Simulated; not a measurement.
# An extra electron or hole in a frame of liquid methanol from 298 K (180 atoms), part 3 of 5

Does an extra electron or hole in a frame of liquid methanol from 298 K (180 atoms) stay spread out, or do the atoms trap it?

Kohn-Sham DFT, PBE+D3(BJ), PAW (set soft_2), plane waves.

The cell: 30 C, 30 O and 120 H. The network of contacts between molecules at the start is that of the classical potential that made the cell. Sampling is at Γ alone, for a cell whose shortest periodic width is 13 Å. The liquid is relaxed first.

So far. Step 3 (Relaxation): The relaxation converged after 37 steps, 9.42 eV below its start, with a largest force component of 0.059 eV/Å. Step 5 (An extra electron, atoms held): An extra electron, atoms held: the energy stands 2.49 eV above that of the reference. An odd electron should give 1 μB; this run ended with the carrier shared between both spins.

### 6. An extra electron, atoms relaxed

The atoms now respond to the charge; the energy gained comes from screening by the atoms, from trapping if the charge localises, and from any strain left in the reference.

input.yaml reads:

```yaml
crystal:
  lattice:
    - [12.63682, 0.0, 0.0]
    - [0.0, 12.63682, 0.0]
    - [0.0, 0.0, 12.63682]
  atoms:
    [... the 180 atom lines of step 4 ...]
total_charge: -1
kpoints:
  mp_grid: { grid: [1, 1, 1] }
hamiltonian:
  xc: pbe
  dispersion: d3bj
scf:
  occupations: { method: fermi_dirac, width: 0.01 }
  lower_state_search: "off"
output:
  forces: true
magnetization:
  spin_polarized: true
  initial_magnetization: 1
relax:
  f_tol: 0.05
  max_steps: 90
```

Launch:

```console
dft run input.yaml --threads 4 --pin off --max-ram 8192MiB --backend cpu --events-out ev --progress --plain --runs-dir out
```

Numbers of over 12 decimals in the logs are rounded to 6 here.

Log:

```text
[...]
Crystal: 180 atoms, lattice volume = 2017.964 Å³
Basis set: ecut = 420 eV, 39223 PW (Γ), exchange–correlation on 180×180×180 points (8 copies of the dense FFT grid, shifted against one another)
Bands: 391, of which v1, the nominal top of the filled ones, is band 211 counted from 1 (210 counted from 0)
Symmetry: 1 space group operations
[...]
k-points: 1
[...]
Starting moments: Σ|m| = 1 μB on 180 of 180 sites
[...]
SCF iter   1: F=—  HF=-26553.536897 eV  |F-HF|=—  |Δ(HF+E_count)|=         —  Δρ=5.38e-2 (↑5.36e-2 ↓5.38e-2)  dr2=2.36e2  dr2_m=5.83e-3  M=1.000 μB ∫|m|=1.014 μB  β_m=1.00  ethr=3.10e-3  ⟨swp⟩=6.0  Hψ=3648  notcnv=0  defer=76
[...]
SCF iter  15: F=-26470.941465 eV  HF=-26470.941465 eV  |F-HF|=7.73e-8  |Δ(HF+E_count)|=   1.19e-5  Δρ=1.48e-6 (↑1.48e-6 ↓1.47e-6)  dr2=1.16e-8  dr2_m=3.86e-8  M=-0.000 μB ∫|m|=0.001 μB  ethr=2.72e-11  ⟨swp⟩=1.0  Hψ=2136  notcnv=0
[...]
SCF 1 converged in 15 iterations: F = -26470.941465 eV  dr2 = 1.16e-8
[...]
relax step   1: F+E_penalty+E_count = -26470.94146512 eV  Δ(F+E_penalty+E_count) = +0.000e0 eV  max|allowed force component| = 6.339e-2 eV/Å  Δτ_max = 0.0000 Å  (15 SCF iters, dr2 threshold 6.25e-5 eV, accepted)
[... from here on, the SCF cycles and remarks between the steps are left out ...]
relax step   2: F+E_penalty+E_count = -26470.95125642 eV  Δ(F+E_penalty+E_count) = -9.791e-3 eV  max|allowed force component| = 3.393e-2 eV/Å  Δτ_max = 0.0351 Å  (9 SCF iters, accepted)
relax step   3: F+E_penalty+E_count = -26470.96338085 eV  Δ(F+E_penalty+E_count) = -1.212e-2 eV  max|allowed force component| = 1.016e-1 eV/Å  Δτ_max = 0.1112 Å  (9 SCF iters, accepted)
relax step   4: F+E_penalty+E_count = -26470.96915141 eV  Δ(F+E_penalty+E_count) = -5.771e-3 eV  max|allowed force component| = 9.207e-2 eV/Å  Δτ_max = 0.0657 Å  (7 SCF iters, dr2 threshold 2.96e-6 eV, accepted)
relax step   5: F+E_penalty+E_count = -26470.97993797 eV  Δ(F+E_penalty+E_count) = -1.079e-2 eV  max|allowed force component| = 1.436e-1 eV/Å  Δτ_max = 0.1954 Å  (8 SCF iters, dr2 threshold 6.96e-6 eV, accepted)
relax step   6: F+E_penalty+E_count = -26470.98491548 eV  Δ(F+E_penalty+E_count) = -4.978e-3 eV  max|allowed force component| = 1.541e-1 eV/Å  Δτ_max = 0.0885 Å  (7 SCF iters, dr2 threshold 1.69e-5 eV, accepted)
relax step   7: F+E_penalty+E_count = -26470.99111298 eV  Δ(F+E_penalty+E_count) = -6.197e-3 eV  max|allowed force component| = 1.320e-1 eV/Å  Δτ_max = 0.0807 Å  (6 SCF iters, dr2 threshold 2.38e-5 eV, accepted)
relax step   8: F+E_penalty+E_count = -26470.99900575 eV  Δ(F+E_penalty+E_count) = -7.893e-3 eV  max|allowed force component| = 9.410e-2 eV/Å  Δτ_max = 0.1308 Å  (7 SCF iters, dr2 threshold 1.28e-5 eV, accepted)
relax step   9: F+E_penalty+E_count = -26471.00347419 eV  Δ(F+E_penalty+E_count) = -4.468e-3 eV  max|allowed force component| = 1.100e-1 eV/Å  Δτ_max = 0.1051 Å  (7 SCF iters, dr2 threshold 4.50e-6 eV, accepted)
relax step  10: F+E_penalty+E_count = -26471.00776037 eV  Δ(F+E_penalty+E_count) = -4.286e-3 eV  max|allowed force component| = 1.109e-1 eV/Å  Δτ_max = 0.1011 Å  (7 SCF iters, dr2 threshold 6.15e-6 eV, accepted)
relax step  11: F+E_penalty+E_count = -26471.01231548 eV  Δ(F+E_penalty+E_count) = -4.555e-3 eV  max|allowed force component| = 1.198e-1 eV/Å  Δτ_max = 0.1070 Å  (7 SCF iters, dr2 threshold 1.23e-5 eV, accepted)
relax step  12: F+E_penalty+E_count = -26471.01669113 eV  Δ(F+E_penalty+E_count) = -4.376e-3 eV  max|allowed force component| = 1.014e-1 eV/Å  Δτ_max = 0.0965 Å  (7 SCF iters, dr2 threshold 1.43e-5 eV, accepted)
relax step  13: F+E_penalty+E_count = -26471.02205824 eV  Δ(F+E_penalty+E_count) = -5.367e-3 eV  max|allowed force component| = 9.007e-2 eV/Å  Δτ_max = 0.1467 Å  (7 SCF iters, dr2 threshold 7.36e-6 eV, accepted)
relax step  14: F+E_penalty+E_count = -26471.02589688 eV  Δ(F+E_penalty+E_count) = -3.839e-3 eV  max|allowed force component| = 1.176e-1 eV/Å  Δτ_max = 0.0943 Å  (7 SCF iters, dr2 threshold 5.81e-6 eV, accepted)
relax step  15: F+E_penalty+E_count = -26471.03321753 eV  Δ(F+E_penalty+E_count) = -7.321e-3 eV  max|allowed force component| = 1.568e-1 eV/Å  Δτ_max = 0.1911 Å  (7 SCF iters, dr2 threshold 1.09e-5 eV, accepted)
relax step  16: F+E_penalty+E_count = -26471.03888565 eV  Δ(F+E_penalty+E_count) = -5.668e-3 eV  max|allowed force component| = 2.015e-1 eV/Å  Δτ_max = 0.1950 Å  (7 SCF iters, dr2 threshold 2.46e-5 eV, accepted)
relax step  17: F+E_penalty+E_count = -26471.04364723 eV  Δ(F+E_penalty+E_count) = -4.762e-3 eV  max|allowed force component| = 1.948e-1 eV/Å  Δτ_max = 0.0786 Å  (6 SCF iters, dr2 threshold 4.06e-5 eV, accepted)
relax step  18: F+E_penalty+E_count = -26471.05290268 eV  Δ(F+E_penalty+E_count) = -9.255e-3 eV  max|allowed force component| = 2.036e-1 eV/Å  Δτ_max = 0.1851 Å  (7 SCF iters, dr2 threshold 3.54e-5 eV, accepted)
relax step  19: F+E_penalty+E_count = -26471.05882788 eV  Δ(F+E_penalty+E_count) = -5.925e-3 eV  max|allowed force component| = 1.856e-1 eV/Å  Δτ_max = 0.0764 Å  (6 SCF iters, dr2 threshold 3.87e-5 eV, accepted)
relax step  20: F+E_penalty+E_count = -26471.07121476 eV  Δ(F+E_penalty+E_count) = -1.239e-2 eV  max|allowed force component| = 1.348e-1 eV/Å  Δτ_max = 0.1998 Å  (7 SCF iters, dr2 threshold 2.86e-5 eV, accepted)
relax step  21: F+E_penalty+E_count = -26471.07840155 eV  Δ(F+E_penalty+E_count) = -7.187e-3 eV  max|allowed force component| = 1.187e-1 eV/Å  Δτ_max = 0.1167 Å  (7 SCF iters, dr2 threshold 9.58e-6 eV, accepted)
relax step  22: F+E_penalty+E_count = -26471.08470233 eV  Δ(F+E_penalty+E_count) = -6.301e-3 eV  max|allowed force component| = 1.383e-1 eV/Å  Δτ_max = 0.1012 Å  (7 SCF iters, dr2 threshold 7.43e-6 eV, accepted)
relax step  23: F+E_penalty+E_count = -26471.09106104 eV  Δ(F+E_penalty+E_count) = -6.359e-3 eV  max|allowed force component| = 1.334e-1 eV/Å  Δτ_max = 0.0879 Å  (7 SCF iters, dr2 threshold 1.48e-5 eV, accepted)
relax step  24: F+E_penalty+E_count = -26471.09805475 eV  Δ(F+E_penalty+E_count) = -6.994e-3 eV  max|allowed force component| = 1.488e-1 eV/Å  Δτ_max = 0.1736 Å  (7 SCF iters, dr2 threshold 1.66e-5 eV, accepted)
relax step  25: F+E_penalty+E_count = -26471.10183027 eV  Δ(F+E_penalty+E_count) = -3.776e-3 eV  max|allowed force component| = 1.380e-1 eV/Å  Δτ_max = 0.0447 Å  (6 SCF iters, dr2 threshold 2.06e-5 eV, accepted)
relax step  26: F+E_penalty+E_count = -26471.10679266 eV  Δ(F+E_penalty+E_count) = -4.962e-3 eV  max|allowed force component| = 1.079e-1 eV/Å  Δτ_max = 0.0760 Å  (6 SCF iters, dr2 threshold 1.64e-5 eV, accepted)
relax step  27: F+E_penalty+E_count = -26471.11192829 eV  Δ(F+E_penalty+E_count) = -5.136e-3 eV  max|allowed force component| = 1.242e-1 eV/Å  Δτ_max = 0.1261 Å  (7 SCF iters, dr2 threshold 7.11e-6 eV, accepted)
relax step  28: F+E_penalty+E_count = -26471.11398371 eV  Δ(F+E_penalty+E_count) = -2.055e-3 eV  max|allowed force component| = 1.087e-1 eV/Å  Δτ_max = 0.0448 Å  (6 SCF iters, dr2 threshold 9.42e-6 eV, accepted)
relax step  29: F+E_penalty+E_count = -26471.11779844 eV  Δ(F+E_penalty+E_count) = -3.815e-3 eV  max|allowed force component| = 1.104e-1 eV/Å  Δτ_max = 0.1219 Å  (7 SCF iters, dr2 threshold 9.05e-6 eV, accepted)
relax step  30: F+E_penalty+E_count = -26471.12010615 eV  Δ(F+E_penalty+E_count) = -2.308e-3 eV  max|allowed force component| = 6.997e-2 eV/Å  Δτ_max = 0.0397 Å  (6 SCF iters, dr2 threshold 9.34e-6 eV, accepted)
relax step  31: F+E_penalty+E_count = -26471.12382676 eV  Δ(F+E_penalty+E_count) = -3.721e-3 eV  max|allowed force component| = 1.014e-1 eV/Å  Δτ_max = 0.1310 Å  (9 SCF iters, accepted)
relax step  32: F+E_penalty+E_count = -26471.12525280 eV  Δ(F+E_penalty+E_count) = -1.426e-3 eV  max|allowed force component| = 9.001e-2 eV/Å  Δτ_max = 0.0500 Å  (6 SCF iters, dr2 threshold 4.13e-6 eV, accepted)
relax step  33: F+E_penalty+E_count = -26471.12679774 eV  Δ(F+E_penalty+E_count) = -1.545e-3 eV  max|allowed force component| = 4.085e-2 eV/Å  Δτ_max = 0.0362 Å  (6 SCF iters, dr2 threshold 6.38e-6 eV, accepted)
relax step  34: F+E_penalty+E_count = -26471.12679848 eV  Δ(F+E_penalty+E_count) = -7.400e-7 eV  max|allowed force component| = 4.059e-2 eV/Å  Δτ_max = 0.0000 Å  (3 SCF iters, accepted)
relax step  35: F+E_penalty+E_count = -26471.12818294 eV  Δ(F+E_penalty+E_count) = -1.384e-3 eV  max|allowed force component| = 2.446e-2 eV/Å  Δτ_max = 0.0721 Å  (9 SCF iters, accepted)
relax step  36: F+E_penalty+E_count = -26471.12882487 eV  Δ(F+E_penalty+E_count) = -6.419e-4 eV  max|allowed force component| = 7.063e-2 eV/Å  Δτ_max = 0.1004 Å  (9 SCF iters, accepted)
relax step  37: F+E_penalty+E_count = -26471.12970342 eV  Δ(F+E_penalty+E_count) = -8.785e-4 eV  max|allowed force component| = 4.730e-2 eV/Å  Δτ_max = 0.0150 Å  (7 SCF iters, accepted)
SCF converged after 7 iterations
Magnetization: 0.0000 μB (210.5000 up, 210.5000 down)
Absolute magnetization: 0.0001 μB (∫|ρ↑−ρ↓|, with the PAW one-centre terms)
[...]
Per-site moments (μB) at R_I (Å): [(5.663482338807704e-8, 0.452439), (2.9244501592215603e-8, 0.414070), (2.367165902819657e-9, 0.454422), (1.355812052201166e-8, 0.452439), (-2.626203374380112e-8, 0.453936), [...]
Free energy (F): -26471.129703 eV
[...]
Internal energy: -26471.115840 eV  (E = F + TS)
E sigma→0 (E₀):  -26471.122772 eV
Entropy (-TS):   -0.013863 eV (-0.077 meV/atom)
Fermi energy:    2.440616 eV
[...]
--- Forces (eV/Å), atoms counted from 1 ---
  atom   1  C     -0.00286116     0.00383341     0.00399158
  atom   2  O      0.00451022    -0.00198877    -0.00556022
  atom   3  H     -0.00092217    -0.00098236     0.00081805
  atom   4  H      0.00044672    -0.00002427    -0.00035257
  atom   5  H      0.00184659    -0.00004186     0.00111086
  atom   6  H     -0.00135003     0.00032798     0.00132110
  atom   7  C     -0.00141506    -0.00156671    -0.00059674
  atom   8  O      0.00317500     0.00119657     0.00071789
  atom   9  H     -0.00017505     0.00004396     0.00017528
  atom  10  H      0.00046910    -0.00006208     0.00044096
  atom  11  H      0.00015396     0.00024756    -0.00022937
  atom  12  H     -0.00071072    -0.00050428     0.00008994
  atom  13  C      0.00105488    -0.00031238    -0.00064278
  atom  14  O      0.00268675     0.00153647     0.00040781
[...]
atom 179  H      0.00124464     0.00123623    -0.00346369
  atom 180  H      0.00073710    -0.00054553     0.00349859
  max |Σ_I F_I| component: 8.45e-5 eV/Å
--- Relaxed structure (37 steps of the walk, 37 accepted, 0 SCFs on fresh bases) ---
  F+E_penalty+E_count = -26471.12970342 eV   max|allowed force component| = 4.730e-2 eV/Å
  atoms:
    - { symbol: C, position: [0.649832, 0.363423, 0.139076] }
    - { symbol: O, position: [0.604690, 0.432393, 0.216714] }
    - { symbol: H, position: [0.721681, 0.397080, 0.102955] }
    - { symbol: H, position: [0.670730, 0.288762, 0.178096] }
[...]
- { symbol: H, position: [0.040130, 0.732580, 0.975515] }
```

Wall time 17 min (4 threads of Arm Neoverse V1, shared host); peak memory 4.2 GiB.

The relaxation converged after 37 steps, 0.188 eV below its start, with a largest force component of 0.047 eV/Å.

An extra electron, atoms relaxed: the energy stands 2.30 eV above that of the reference. An odd electron should give 1 μB; this run ended with the carrier shared between both spins.

### 7. An extra electron, levels at the relaxed geometry

A single point at the new geometry gives levels and spin density.

input.yaml reads:

```yaml
crystal:
  lattice:
    - [12.63682, 0.0, 0.0]
    - [0.0, 12.63682, 0.0]
    - [0.0, 0.0, 12.63682]
  atoms:
    - { symbol: C, position: [0.64983, 0.36342, 0.13908] }
    - { symbol: O, position: [0.60469, 0.43239, 0.21671] }
    - { symbol: H, position: [0.72168, 0.39708, 0.10296] }
    - { symbol: H, position: [0.67073, 0.28876, 0.1781] }
    - { symbol: H, position: [0.59248, 0.34569, 0.07599] }
    - { symbol: H, position: [0.58786, 0.50131, 0.18097] }
    [... 168 atom lines left out ...]
    - { symbol: C, position: [0.95162, 0.79966, 0.08769] }
    - { symbol: O, position: [0.01752, 0.71444, 0.05088] }
    - { symbol: H, position: [0.99303, 0.87597, 0.08147] }
    - { symbol: H, position: [0.87769, 0.80439, 0.04209] }
    - { symbol: H, position: [0.93227, 0.78471, 0.17095] }
    - { symbol: H, position: [0.04013, 0.73258, 0.97551] }
total_charge: -1
kpoints:
  mp_grid: { grid: [1, 1, 1] }
hamiltonian:
  xc: pbe
  dispersion: d3bj
scf:
  occupations: { method: fermi_dirac, width: 0.01 }
  lower_state_search: "off"
output:
  forces: true
  stress: true
  populations: true
  dos:
    method: { smearing: { sigma: 0.15 } }
    de: 0.1
    projected: { site_lists: { C: [C], H: [H], O: [O] } }
  eigenvalues: true
  write_density: true
  write_potential: true
  volumetric_format: npy
magnetization:
  spin_polarized: true
  initial_magnetization: 1
```

Log:

```text
[...]
Crystal: 180 atoms, lattice volume = 2017.964 Å³
Basis set: ecut = 420 eV, 39223 PW (Γ), exchange–correlation on 180×180×180 points (8 copies of the dense FFT grid, shifted against one another)
Bands: 391, of which v1, the nominal top of the filled ones, is band 211 counted from 1 (210 counted from 0)
Symmetry: 1 space group operations
[...]
k-points: 1
[...]
Starting moments: Σ|m| = 1 μB on 180 of 180 sites
[...]
SCF iter   1: F=—  HF=-26553.577928 eV  |F-HF|=—  |Δ(HF+E_count)|=         —  Δρ=5.38e-2 (↑5.35e-2 ↓5.38e-2)  dr2=2.36e2  dr2_m=6.75e-3  M=1.000 μB ∫|m|=1.015 μB  β_m=1.00  ethr=3.10e-3  ⟨swp⟩=6.0  Hψ=3654  notcnv=0  defer=66
[...]
SCF iter   2: F=—  HF=-26499.735192 eV  |F-HF|=—  |Δ(HF+E_count)|=         —  Δρ=3.31e-2 (↑3.31e-2 ↓3.31e-2)  dr2=8.01e1  dr2_m=4.33e-4  M=0.815 μB ∫|m|=0.850 μB  β_m=0.30  ethr=3.10e-3  ⟨swp⟩=3.0  Hψ=1287  notcnv=0  defer=348
[...]
SCF iter   9: F=—  HF=-26471.128997 eV  |F-HF|=—  |Δ(HF+E_count)|=   1.42e-3  Δρ=9.26e-5 (↑8.60e-5 ↓9.26e-5)  dr2=1.24e-4  dr2_m=1.24e-4  M=0.049 μB ∫|m|=0.068 μB  β_m=0.30  ethr=3.30e-7  ⟨swp⟩=3.0  Hψ=781  notcnv=0  defer=348
[...]
SCF iter  11: F=—  HF=-26471.129656 eV  |F-HF|=—  |Δ(HF+E_count)|=   5.57e-4  Δρ=1.63e-5 (↑1.63e-5 ↓1.62e-5)  dr2=1.64e-5  dr2_m=3.13e-6  M=0.070 μB ∫|m|=0.075 μB  β_m=0.67  ethr=1.70e-8  ⟨swp⟩=3.0  Hψ=1158  notcnv=0  defer=348
[...]
SCF iter  24: F=-26471.129690 eV  HF=-26471.129690 eV  |F-HF|=1.88e-9  |Δ(HF+E_count)|=   2.21e-8  Δρ=2.62e-7 (↑2.62e-7 ↓2.52e-7)  dr2=3.68e-10  dr2_m=1.17e-9  M=0.040 μB ∫|m|=0.041 μB  β_m=0.86  ethr=1.00e-12  ⟨swp⟩=6.0  Hψ=3780  notcnv=0
SCF iter  25: F=-26471.129690 eV  HF=-26471.129690 eV  |F-HF|=4.05e-9  |Δ(HF+E_count)|=   3.13e-7  Δρ=1.83e-7 (↑1.33e-7 ↓1.83e-7)  dr2=2.07e-8  dr2_m=1.92e-10  M=0.019 μB ∫|m|=0.020 μB  ethr=1.00e-12  ⟨swp⟩=9.0  Hψ=5160  notcnv=0
SCF 1 converged in 25 iterations: F = -26471.129690 eV  dr2 = 2.07e-8
[...]
SCF converged after 25 iterations
Magnetization: 0.0191 μB (210.5095 up, 210.4905 down)
Absolute magnetization: 0.0195 μB (∫|ρ↑−ρ↓|, with the PAW one-centre terms)
[...]
Per-site moments (μB) at R_I (Å): [(2.091461320236691e-5, 0.452439), (4.717009376735494e-6, 0.414091), (1.1747145561864642e-6, 0.454434), (1.993997931893165e-6, 0.452439), (2.344604125364236e-6, 0.453945), [...]
Free energy (F): -26471.129690 eV
[...]
Internal energy: -26471.115831 eV  (E = F + TS)
E sigma→0 (E₀):  -26471.122761 eV
Entropy (-TS):   -0.013859 eV (-0.077 meV/atom)
Fermi energy:    2.440615 eV
[...]
Σ components = -26471.129690   (vs F -26471.129690, Δ=0.00e0)
--- Forces (eV/Å), atoms counted from 1 ---
  atom   1  C     -0.00180567     0.00413564     0.00187442
  atom   2  O      0.00319932     0.00050636    -0.00405363
  atom   3  H     -0.00145283    -0.00168727     0.00085046
  atom   4  H      0.00038481    -0.00008497    -0.00028207
[...]
atom 180  H     -0.00012394    -0.00117236     0.00645443
  max |Σ_I F_I| component: 2.29e-5 eV/Å
--- Stress (GPa, compression-positive) ---
       -0.364578      -0.015861       0.029592
       -0.015861      -0.296963       0.019586
        0.029592       0.019585      -0.283577
  P = ⅓ Tr σ = -0.3150 GPa (-3.150 kbar)
--- Band table (eV) ---
[...]
--- Löwdin populations: 180 sites ---
  site symbol       q [e]    m [muB]
     0      C      4.2273     0.0001
     1      O      6.5125     0.0000
     2      H      0.8188     0.0000
[...]
179      H      0.6284     0.0001
  spilling = 0.014698 (of n_electrons = 421.000000)
```

The job ended after 3.5 min (4 threads; peak memory 4.3 GiB; 14 min of CPU time).

An extra electron, levels at the relaxed geometry: the energy stands 2.30 eV above that of the reference. An odd electron should give 1 μB; this run ended with the carrier shared between both spins.

The levels nearest the highest filled one (over half full), pooled over k-points and spins:

```csv
level less the highest filled one (eV),occupation
-4.54,1
-4.29,1
-4.29,1
0,0.51
8.0e-4,0.49
0.545,0
0.545,0
0.556,0
```

### 8. Neutral at the geometry of the electron

The neutral cell at the new geometry gives the energy of that geometry without the charge.

input.yaml reads:

```yaml
crystal:
  lattice:
    - [12.63682, 0.0, 0.0]
    - [0.0, 12.63682, 0.0]
    - [0.0, 0.0, 12.63682]
  atoms:
    [... the 180 atom lines of step 7 ...]
kpoints:
  mp_grid: { grid: [1, 1, 1] }
hamiltonian:
  xc: pbe
  dispersion: d3bj
scf:
  occupations: { method: fermi_dirac, width: 0.025 }
output:
  forces: true
  stress: true
  populations: true
  dos:
    method: { smearing: { sigma: 0.15 } }
    de: 0.1
    projected: { site_lists: { C: [C], H: [H], O: [O] } }
  eigenvalues: true
```

Log:

```text
[...]
Crystal: 180 atoms, lattice volume = 2017.964 Å³
Basis set: ecut = 420 eV, 39223 PW (Γ), exchange–correlation on 180×180×180 points (8 copies of the dense FFT grid, shifted against one another)
Bands: 390, of which v1, the nominal top of the filled ones, is band 210 counted from 1 (209 counted from 0)
Symmetry: 1 space group operations
[...]
k-points: 1
[...]
SCF iter   1: F=—  HF=-26473.642567 eV  |F-HF|=—  |Δ(HF+E_count)|=         —  Δρ=3.77e-3  dr2=3.26e-1  ethr=1.77e-3  ⟨swp⟩=6.0  Hψ=1802  notcnv=0  defer=64
[...]
SCF iter   8: F=—  HF=-26473.575692 eV  |F-HF|=—  |Δ(HF+E_count)|=   1.65e-6  Δρ=3.56e-6  dr2=4.64e-7  ethr=1.43e-9  ⟨swp⟩=2.0  Hψ=425  notcnv=0  defer=175
SCF iter   9: F=-26473.575693 eV  HF=-26473.575693 eV  |F-HF|=7.21e-9  |Δ(HF+E_count)|=   7.39e-8  Δρ=1.91e-6  dr2=8.31e-8  ethr=2.38e-11  ⟨swp⟩=15.0  Hψ=2653  notcnv=0
SCF 1 converged in 9 iterations: F = -26473.575693 eV  dr2 = 8.31e-8
[...]
SCF converged after 9 iterations
Free energy (F): -26473.575693 eV
[...]
Internal energy: -26473.575693 eV  (E = F + TS)
E sigma→0 (E₀):  -26473.575693 eV
Fermi energy:    0.269082 eV
[...]
Σ components = -26473.575693   (vs F -26473.575693, Δ=0.00e0)
--- Forces (eV/Å), atoms counted from 1 ---
  atom   1  C     -0.00398709     0.01407245     0.02063511
  atom   2  O     -0.01098684    -0.02600336    -0.02199491
  atom   3  H     -0.00962010    -0.00691064     0.00001958
  atom   4  H      0.00341268     0.00702143    -0.00546238
[...]
atom 180  H     -0.03766492    -0.02168773     0.04739870
  max |Σ_I F_I| component: 2.83e-4 eV/Å
--- Stress (GPa, compression-positive) ---
       -0.396553      -0.014129       0.024589
       -0.014129      -0.296319       0.011496
        0.024589       0.011496      -0.290796
  P = ⅓ Tr σ = -0.3279 GPa (-3.279 kbar)
--- Band table (eV) ---
[...]
--- Löwdin populations: 180 sites ---
  site symbol       q [e]
     0      C      4.2213
     1      O      6.5110
     2      H      0.8152
[...]
179      H      0.6256
  spilling = 0.014122 (of n_electrons = 420.000000)
```

The job ended after 31 s (4 threads; peak memory 2.5 GiB; 2 min of CPU time).

Neutral at the geometry of the electron: the energy stands 0.146 eV below that of the reference.

(Continued in part 4 of 5.)

[Logs are printed without paths, hosts, clocks, repeated set-up lines and the standing remarks that a program may print on its own settings, such as how far it seeks lower states.]

[Hosts, paths, dates, database ids (printed as entryN), source tags and the programs' standing remarks are cut or masked in the printed files.]
